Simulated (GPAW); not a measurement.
# Calculated records

```json
{"subject": "1T-PtSSe monolayer: work function by functional and basis", "lattice_ang": [[3.66, 0.0, 0.0], [-1.83, 3.1697, 0.0], [0.0, 0.0, 18.545]], "atoms": [["Se", 0.6667, 0.3333, 0.4314], ["Pt", 0.0, 0.0, 0.5036], ["S", 0.3333, 0.6667, 0.5686]], "method": "GPAW, PAW setups; slab in vacuum (and 2 further levels or steps)", "program": "GPAW 26.7.0", "settings_of_one_run": "mode pw, cutoff 400 eV, PBE, k mesh (9, 9), fermi-dirac smearing, smearing width 0.05 eV, nbands 160, dipole on, probe 5.8 Å, vac 8 Å", "cost": "10 runs, 12 min in all on 1 thread of Intel Xeon at 2.60GHz (Ice Lake), shared host (the runs of this entry)", "notes": "The levels nearest the Fermi level on the mesh lie 1.48 eV apart, so the slab is gapped there: the smearing puts the Fermi level inside the gap, and from either face the ionisation energy is the work function plus 0.76 eV. Both are Kohn-Sham levels on the mesh, and semilocal gaps are too small, so the affinity tends to come out too large and the ionisation energy too small. Work functions of a gapped slab move with the place of the Fermi level in the gap; over the runs without a planted fault the highest filled level on the mesh lies 6.27 (revPBE) to 6.81 eV (vdW-DF2) under the upper vacuum level. The relaxation of atoms and cell ran in a fully periodic cell without the dipole layer, so the atoms of this polar layer felt a small spurious field. The layer’s cell and atoms come from the relaxation; spin-orbit coupling and temperature are left out.", "results": {"work_function_upper_and_lower_face_fermi_level_placed_in_the_gap_by_the_smearing": "5.598 and 4.865 eV", "ionisation_energy_from_the_upper_face_highest_filled_level_on_the_mesh": "6.36 eV", "electron_affinity_from_the_upper_face_lowest_empty_kohn_sham_level_on_the_mesh": "4.87 eV", "dipole_along_the_normal": "-0.0469 e Å"}}
```

[Logs are printed without paths, hosts, clocks, repeated set-up lines and the standing remarks that a program may print on its own settings, such as how far it seeks lower states.]

[Hosts, paths, dates, database ids (printed as entryN), source tags and the programs' standing remarks are cut or masked in the printed files.]
